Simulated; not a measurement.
# Stack of 1T-NiS2 under honeycomb BAs, shifted by two thirds of the diagonal in a perpendicular field

Wanted: the out-of-plane response of the stack of 1T-NiS2 under honeycomb BAs, shifted by two thirds of the diagonal. A positive field points along +c.

Main program and level: unnamed code; plane-wave DFT, PBE-D3(BJ), built-in PAW.

This is a report of a sequence of runs, with most program output left out.

## Step 1: The starting structure

The cell holds 5 atoms: 2 S, 1 Ni, 1 As and 1 B. Its edges and angles: a = 3.370 Å, b = 3.370 Å, c = 41.037 Å, α = 90.0°, β = 90.0°, γ = 120.0°. Regions: layer 1: 1T-NiS2, 3 atoms (2 S and 1 Ni); layer 2: honeycomb BAs, 2 atoms (1 As and 1 B). Vacuum lies along c.

## Step 2: Relaxation

The starting cell is a guess, so the in-plane lattice and the atoms are relaxed first, with the slab cut off from its images along the normal.

input.yaml

```yaml
crystal:
  lattice:
    - [3.37, 0.0, 0.0]
    - [-1.685, 2.9185056108, 0.0]
    - [0.0, 0.0, 41.0374127385]
  atoms:
    - { symbol: S, position: [0.6666666667, 0.3333333333, 0.4386241432] }
    - { symbol: Ni, position: [0.0, 0.0, 0.4634479881] }
    - { symbol: S, position: [0.3333333333, 0.6666666667, 0.488271833] }
    - { symbol: As, position: [0.3333333333, 0.6666666667, 0.5613758568] }
    - { symbol: B, position: [0.0, 0.0, 0.5613758568] }
  periodic: [true, true, false]
kpoints:
  mp_grid: { grid: [12, 12, 1] }
hamiltonian:
  xc: pbe
  dispersion: d3bj
scf:
  occupations: { method: fermi_dirac, width: 0.05 }
  convergence: { dr2_threshold: 1.0e-09 }
relax:
  f_tol: 0.004
  max_steps: 90
  cell: {}
output:
  write_potential: true
  write_density: true
  volumetric_format: npy
```

The run is started by

```console
$ dft run input.yaml --threads 2 --pin off --max-ram 3072MiB --backend cpu --events-out ev --progress --plain --runs-dir out
```

The job ended after 4 min (2 threads of Intel Xeon at 2.50GHz (Skylake/Cascade Lake), shared host; peak memory 0.71 GiB).

This run has no spin polarisation, although Ni can carry a moment.

Relaxation path:

```tsv
step	energy less that of the first step (eV)	largest force component (eV/Å)	volume (Å³)
1	0.0000	1.8417	403.62
2	-0.2298	0.5590	400.15
3	-0.2615	0.0648	398.73
4	-0.2621	0.0191	398.96
5	-0.2623	0.0100	399.23
6	-0.2623	0.0013	399.33
7*	-0.2620	0.0013	399.33
```

Relaxation steps marked * repeat the geometry before them on a plane-wave basis chosen anew for their cell, so energy and pressure can jump there.

The run keeps the 6 symmetry operations that it works with, so distortions that break them were not tested.

```tsv
cell as run	before	after	change
a (Å)	3.370	3.352	-0.5 %
b (Å)	3.370	3.352	-0.5 %
```

The atoms that moved most (Å, along periodic axes as changes of fractional coordinates times the final cell, across vacuum about the mean position):

```tsv
atom	dx	dy	dz	length
S1	0.000	0.000	-0.299	0.299
B5	0.000	0.000	0.280	0.280
As4	0.000	0.000	0.182	0.182
Ni2	0.000	0.000	-0.152	0.152
S3	0.000	0.000	-0.011	0.011
```

The relaxed structure:

```cif
data_structure
_symmetry_space_group_name_H-M 'P 1'
_symmetry_Int_Tables_number 1
_cell_length_a 3.3520
_cell_length_b 3.3520
_cell_length_c 41.0374
_cell_angle_alpha 90.000
_cell_angle_beta 90.000
_cell_angle_gamma 120.000
_cell_volume 399.33
loop_
_atom_site_label
_atom_site_type_symbol
_atom_site_fract_x
_atom_site_fract_y
_atom_site_fract_z
_atom_site_occupancy
S1 S 0.66667 0.33333 0.43133 1
Ni2 Ni 0.00000 0.00000 0.45975 1
S3 S 0.33333 0.66667 0.48800 1
As4 As 0.33333 0.66667 0.56581 1
B5 B 0.00000 0.00000 0.56820 1
```

This step gave:

```
energy at zero smearing : -12657.1007 eV
```

The lattice constant a goes from 3.370 to 3.352 Å.

## Step 3: Atoms held, field 0, start network

A sawtooth potential applies the field, turning back in the middle of the vacuum. With the dipole correction the typed value is the field outside the slab. The induced dipole is small, so the SCF threshold is tight.

The cell differs from the one that the last finished run ended in (c 41.037 → 23.617 Å).

input.yaml

```yaml
crystal:
  lattice:
    - [3.3520478173, 0.0, 0.0]
    - [-1.6760239087, 2.9029585645, 0.0]
    - [0.0, 0.0, 23.6165750559]
  atoms:
    - { symbol: S, position: [0.6666666667, 0.3333333333, 0.3810882814] }
    - { symbol: Ni, position: [0.0, 0.0, 0.4304667173] }
    - { symbol: S, position: [0.3333333333, 0.6666666667, 0.479557286] }
    - { symbol: As, position: [0.3333333333, 0.6666666667, 0.6147553273] }
    - { symbol: B, position: [0.0, 0.0, 0.6189117186] }
kpoints:
  mp_grid: { grid: [18, 18, 1] }
  band_path:
    path: [[0, 0, 0], [0.5, 0, 0], [0.33333333, 0.33333333, 0], [0, 0, 0]]
    npoints: 16
hamiltonian:
  xc: pbe
  dispersion: d3bj
scf:
  occupations: { method: fermi_dirac, width: 0.02585 }
  convergence: { dr2_threshold: 1.0e-10 }
efield:
  axis: 3
  dipole_correction: true
  ramp_position: 0.97
  ramp_width: 0.06
  amplitude: 0
output:
  dos: { projected: true, e_range: [-6, 5] }
  write_potential: true
  write_density: true
  volumetric_format: npy
  elf: true
```

It took 56 s on 2 threads; peak memory 0.63 GiB; 1.7 min of CPU time.

This step gave:

```
dipole along the normal            : 0.04306 e·Å
gap along the path                 : 0.5799 eV
smallest direct gap along the path : 0.7851 eV
step between the vacuum levels     : -0.8008 eV
ionisation energy, upper face      : 5.009 eV
electron affinity, upper face      : 4.429 eV
ionisation energy, lower face      : 5.809 eV
gap, the smaller of path and mesh  : 0.5799 eV
```

Running mean over a fixed 2.5 Å (it still follows the layers) of the planar mean; the ramp of the sawtooth is left out. Electron's electrostatic potential energy less the Fermi level against z:

z (Å), electron's electrostatic potential energy less the Fermi level (eV) and a bar from the least value:
```
        3       5.54 ##############################
        4       5.54 ##############################
        5       5.54 ##############################
        6       5.51 ##############################
        7       4.93 #############################
        8       0.72 ####################
        9      -5.25 ########
       10      -8.97 
       11      -7.25 ####
       12      -1.62 ###############
       13       0.31 ###################
       14      -3.89 ###########
       15      -4.11 ##########
       16       0.83 ####################
       17       4.42 ############################
       18       4.72 ############################
       19       4.74 ############################
       20       4.74 ############################
```

The density of states has structure finer than the step of the table below, so its rows give means over 0.2 eV, whole bins alone (the curve runs from -6 to 2.3 eV). Peaks (eV: height): -5.09: 8.75, -4.90: 8.48, -3.93: 10.4, -2.55: 9.99, -2.28: 15.9, -2.14: 11.5, 1.00: 8.66.

The density of states by energy, zero at the Fermi level of the run, which the smearing sets inside the gap; means over each step:

```tsv
energy (eV)	density of states (states/eV a cell)
-5.8	2.16
-5.6	2.32
-5.4	4.22
-5.2	4.07
-5.0	5.62
-4.8	2.53
-4.6	3.00
-4.4	4.97
-4.2	4.49
-4.0	5.81
-3.8	3.89
-3.6	4.10
-3.4	3.93
-3.2	3.32
-3.0	4.28
-2.8	3.60
-2.6	4.59
-2.4	5.04
-2.2	7.46
-2.0	4.38
-1.8	3.18
-1.6	5.03
-1.4	1.56
-1.2	3.33
-1.0	4.18
-0.8	3.00
-0.6	3.33
-0.4	0.783
-0.2	0.00618
0.0	0
0.2	2.4e-4
0.4	2.87
0.6	3.50
0.8	2.83
1.0	5.31
1.2	3.53
1.4	3.01
1.6	0.857
1.8	0.615
2.0	0.509
2.2	0.465
```

Projected DOS per atom over height of the atomic layer and energy from the Fermi level. Layers: S Ni S BAs from below.

Values in states/eV, 22 rows by 4 columns, each cell a mean:
```
0.01 0.01 0.02 0.21
0.04 0.03 0.06 0.28
0.93 0.72 0.90 0.32
1.35 1.20 1.26 0.22
1.13 1.15 1.12 0.11
0.11 0.13 0.11 0.01
0.01 0.01 0.01 0.01
0.85 0.21 0.90 0.17
0.95 0.79 0.92 0.45
0.56 0.90 0.55 0.22
0.91 2.16 0.62 0.24
0.66 3.11 0.54 0.35
0.61 4.16 0.60 0.45
0.48 1.56 0.47 0.51
0.55 1.60 0.54 0.48
0.72 1.44 0.58 0.51
0.99 1.60 0.78 0.82
0.78 2.21 0.94 0.41
0.49 1.07 0.57 0.31
1.37 0.99 1.48 0.35
0.88 0.84 1.17 0.37
0.47 0.39 0.57 0.25
```
Columns: height of the atomic layer (Å) from 9 to 14.6 (not evenly spaced); rows upwards: energy from the Fermi level (eV) from -5.96 to 2.23.

Electronic bands along the path, in eV, zero at the Fermi level of the run, which the smearing sets inside the gap:

```tsv
point	band 21	band 22	band 23	band 24	band 25	band 26	band 27	band 28
Γ	-1.54	-0.92	-0.38	-0.38	1.53	1.53	3.80	4.00
halfway	-2.22	-1.40	-1.12	-0.76	0.37	1.34	3.08	4.54
M	-2.38	-2.31	-2.08	-1.07	1.03	1.36	1.36	2.37
halfway	-2.40	-2.06	-1.71	-0.78	0.65	0.94	1.28	4.35
K	-2.48	-1.86	-1.70	-0.27	0.51	0.52	0.91	5.95
halfway	-2.26	-1.61	-1.45	-0.64	0.58	0.83	3.98	4.60
Γ	-1.54	-0.92	-0.38	-0.38	1.53	1.53	3.80	4.00
```

Electrostatic potential energy in the ca plane at fractional y = 0.667, with atoms of S and As within 0.2 Å of it. With pseudopotentials it is smooth inside the atoms' cores, unlike the true potential.

Ten even steps from '0' (-25 eV) to '9' (5 eV), each cell a mean:
```
99999999999999999998766667889999998777899999
99999999999999999998666667899999998777899999
99999999999999999998777777788999988767899999
99999999999999999999888886434799985334789999
99999999999999999999999873000489863573489999
99999999999999999999999871000279844997379999
99999999999999999999999872000289853895379999
99999999999999999999988885102689873332689999
99999999999999999998888777767899987556899999
```
Columns run along c (16.0 Å, from fractional 0.07 to 0.74 of the cell; values clipped at the 3rd and 97th percentile), rows up along a (3.4 Å). Atoms in or near the plane, at fractional coordinates: S at (0.48, 0.33), As at (0.61, 0.33).

Valence density in the ca plane at fractional y = 0.667, with atoms of S and As within 0.2 Å of it. It is the smooth field of the valence electrons, not physical close to the nuclei.

Values in e/Å³, 5 rows by 16 columns, each cell a mean:
```
 0  0  1  1  0  0  0  0  0  0  0  0  0  0  0  0
 0  0  0  0  0  0  0  0  0  0  0  0  0  0  0  0
 0  0  0  0  1  1  0  3  5  0  0  0  0  0  0  0
 0  0  0  0  1  1  0  5 10  0  0  0  0  0  0  0
 0  0  0  0  1  0  0  1  1  0  0  0  0  0  0  0
```
Columns run along c (16.0 Å, from fractional 0.28 to 0.96 of the cell), rows up along a (3.4 Å). Atoms in or near the plane, at fractional coordinates: S at (0.48, 0.33), As at (0.61, 0.33).

ELF in the ca plane at fractional y = 0.667, with atoms of S and As within 0.2 Å of it. It is the smooth field of the valence electrons, not physical close to the nuclei.

Ten even steps from '0' (0.00) to '9' (0.90), each cell a mean:
```
00246888631123210002466653210000000000000000
01257888631122100002455543200000000000000000
00135677521256541013677764310000000000000000
00012344323688885125777776421000000000000000
00000111114876898236643566631000000000000000
00000000015730599336521366642000000000000000
00000000015853698336632467642000000000000000
00001122113788997226765676531000000000000000
00124566422478763015677775310000000000000000
```
Columns run along c (16.0 Å, from fractional 0.28 to 0.96 of the cell), rows up along a (3.4 Å). Atoms in or near the plane, at fractional coordinates: S at (0.48, 0.33), As at (0.61, 0.33).

The gap is 0.58 eV, with the valence edge 5.01 eV and the conduction edge 4.43 eV under the upper vacuum level.

## Step 4: Single point, field 0.1 V/Å

input.yaml, as its differences from that of step 3:

```diff
@@ -25,7 +25,6 @@
   dipole_correction: true
-  ramp_position: 0.97
-  ramp_width: 0.06
-  amplitude: 0
+  ramp_position: 0.9488
+  ramp_width: 0.1041
+  amplitude: 0.1
 output:
-  dos: { projected: true, e_range: [-6, 5] }
   write_potential: true
@@ -33,2 +32 @@
   volumetric_format: npy
-  elf: true
```

Run time: 58 s. Hardware: 2 threads; peak memory 0.62 GiB.

The dipole is 0.0848 e·Å, 0.0417 e·Å from its value without field, and the gap 0.559 eV.

## Step 5: Atoms held, field -0.1 V/Å

input.yaml, as its differences from that of step 4:

```diff
@@ -27,3 +27,3 @@
   ramp_width: 0.1041
-  amplitude: 0.1
+  amplitude: -0.1
 output:
```

It took 57 s on 2 threads; peak memory 0.62 GiB; 99 s of CPU time.

The dipole is 0.00136 e·Å, -0.0417 e·Å from its value without field, and the gap 0.602 eV.

## Step 6: Response, atoms held

This step: plane-wave DFT, PBE-D3(BJ), built-in PAW; response to a field along the normal, atoms held.

The dipoles give the slope, and the difference of two potentials shows where the field is screened.

This step gave:

```
equivalent conductor thickness p/(ε₀AE) : 7.759 Å
distance between the outer atoms        : 5.617 Å
```

The dipole of the cell by applied field:

```tsv
applied field (V/Å)	dipole of the cell (e·Å)
-0.1000	0.00136
0.0000	0.0431
0.1000	0.0848
```

Local field over the applied field, running mean. From the potentials at -0.1 and 0.1 V/Å; running mean over 2.8 Å. The local field over applied field by z:

```tsv
z (Å)	local field over applied field
4.5	0.998
5.0	0.995
5.5	0.986
6.0	0.962
6.5	0.906
7.0	0.797
7.5	0.648
8.0	0.483
8.5	0.318
9.0	0.172
9.5	0.0708
10.0	0.0229
10.5	0.0116
11.0	0.0295
11.5	0.0618
12.0	0.0865
12.5	0.0958
13.0	0.102
13.5	0.0975
14.0	0.0834
14.5	0.111
15.0	0.207
15.5	0.350
16.0	0.508
16.5	0.676
17.0	0.827
17.5	0.924
18.0	0.971
18.5	0.989
19.0	0.996
```

Electrons, planar mean, per unit field. Induced electron density against z:

```tsv
z (Å)	induced electron density (e/Å³ per V/Å)
4.5	5.8e-6
5.0	1.8e-5
5.5	5.3e-5
6.0	1.5e-4
6.5	4.0e-4
7.0	0.00103
7.5	0.00230
8.0	0.00357
8.5	0.00227
9.0	9.2e-4
9.5	4.3e-4
10.0	5.0e-6
10.5	-4.1e-5
11.0	-8.0e-5
11.5	-4.0e-4
12.0	-0.00106
12.5	-4.5e-4
13.0	6.5e-4
13.5	0.00101
14.0	-3.1e-4
14.5	2.6e-4
15.0	-4.1e-4
15.5	-0.00356
16.0	-0.00349
16.5	-0.00192
17.0	-8.2e-4
17.5	-3.2e-4
18.0	-1.1e-4
18.5	-3.8e-5
19.0	-1.2e-5
```

The smaller of the gaps on the path and on the k-mesh, counted as 0 under 0.03 eV. Table of gap by applied field:

```tsv
applied field (V/Å)	gap (eV)
-0.1000	0.602
0.0000	0.580
0.1000	0.559
```

By hand: between -0.1 and 0.1 V/Å the dipole changes by 0.08345 e·Å, a slope of 0.4172 e·Å²/V. A perfect conductor of thickness t has p = ε₀AEt, so t = 180.95 × 0.4172 / 9.731 = 7.76 Å (e/ε₀ = 180.95 V·Å, A in Å²).

The induced dipole is that of a conductor 7.76 Å thick.

## Step 7: Results

| Quantity | Value |
| --- | --- |
| gap without field | 0.580 eV |
| ionisation energy, upper face | 5.01 eV |
| electron affinity, upper face | 4.43 eV |
| step between the vacuum levels | -0.801 eV |
| equivalent conductor thickness, atoms held | 7.76 Å |

**Reading.** The induced dipole equals that of a perfect conductor 7.76 Å thick, while the outer atoms lie 5.62 Å apart; an out-of-plane ε follows only once a thickness t is chosen, by 1 − 1/ε = 7.76 Å / t. The two faces differ: the vacuum level above lies 0.80 eV lower than the one below. The gap goes from 0.58 eV to 0.60 eV at -0.1 V/Å. Semilocal functionals give gaps that are too small, and excitons are not included. The main runs have no spin polarisation; a magnetic state could lie lower and would change these results. Spin-orbit coupling is left out.

[Logs are printed without paths, hosts, clocks, repeated set-up lines and the standing remarks that a program may print on its own settings, such as how far it seeks lower states.]

[Hosts, paths, dates, database ids (printed as entryN), source tags and the programs' standing remarks are cut or masked in the printed files.]

[Maps of the electrostatic potential energy from the program leave out the sawtooth potential of an applied field or a dipole correction, so their vacuum need not be flat; planar profiles and work functions include it.]

[The density of states shown here was stored with 400 of the rows of the run's finer table, so its peaks can read low, often by over a quarter, or be missed, and its means over a window can be off by a tenth or more.]
